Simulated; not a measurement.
An input for the program (H6PbCI3N (CH3NH3PbI3)):

The structure was built from a prototype and need not be the compound's stable phase.

```yaml
crystal:
  lattice:
    - [6.2011612532, 0.0214916833, 0.0032272617]
    - [0.0214916833, 6.2709941061, -0.0028709233]
    - [0.0032272617, -0.0028709233, 6.1090437724]
  atoms:
    - { symbol: C, position: [0.9112110935, 0.9576718953, 0.9996988103] }
    - { symbol: "N", position: [0.126346717, 0.0579547956, 0.0002658709] }
    - { symbol: H, position: [0.9323985377, 0.783606171, 0.9983685453] }
    - { symbol: H, position: [0.2162203099, 1.015149571, 0.8617758637] }
    - { symbol: H, position: [0.823409493, 0.0090650962, 0.8525145161] }
    - { symbol: H, position: [0.118950993, 0.2237687831, 0.0012519658] }
    - { symbol: H, position: [0.8233506839, 0.0072511031, 0.1477688963] }
    - { symbol: H, position: [0.2160093061, 1.0138886177, 0.1381943464] }
    - { symbol: Pb, position: [0.4884799531, 0.4861077303, 0.4999309968] }
    - { symbol: I, position: [0.4222418864, 0.5429610874, -2.66964e-05] }
    - { symbol: I, position: [0.4383537462, -0.0159519279, 0.5001482389] }
    - { symbol: I, position: [-0.0264469183, 0.4177691413, 0.4998244199] }
kpoints:
  mp_grid: { grid: [2, 2, 2] }
  band_path:
    path: [[0.0, 0.0, 0.0], [0.5, 0.0, 0.0], [0.5, 0.5, 0.0], [0.5, 0.5, 0.5]]
    npoints: 1
hamiltonian:
  xc: hse06
scf:
  occupations: { method: fixed }
  n_extra_bands: 8
output:
  eigenvalues: true
```

```sh
dft run input.yaml --threads 3 --pin off --max-ram 92160MiB --backend cuda --events-out ev --progress --plain --runs-dir out --devices 1 --max-vram 13GiB  # rebuilt from the run's record
```

Question: Estimate wall time and host memory on 1 × NVIDIA H100 80GB HBM3 (shared by 6 runs) with 3 threads of AMD EPYC 7R13 (Zen 3), shared host.

It took 19 s; on shared hardware allow 9.4 s to 38 s. Peak host memory was 1.3 GiB. The sizes that set the cost: 4641 plane waves a state, 8 irreducible k points and 13 SCF cycles.

Exact exchange couples every pair of k points and filled bands, so it costs far more than a semilocal run.

[Paths, hosts, dates, memory and timing lines, banners, echoed tables and standing remarks are left out of the program output.]

[Logs are printed without paths, hosts, clocks, repeated set-up lines and the standing remarks that a program may print on its own settings, such as how far it seeks lower states.]

[Runs of the session that timed out or met a known fault of the program may be left out.]

[Cells called generated may have been cut or substituted from an entry of the Crystallography Open Database or the Materials Project.]

[Hosts, paths, dates, database ids (printed as entryN), source tags and the programs' standing remarks are cut or masked in the printed files.]
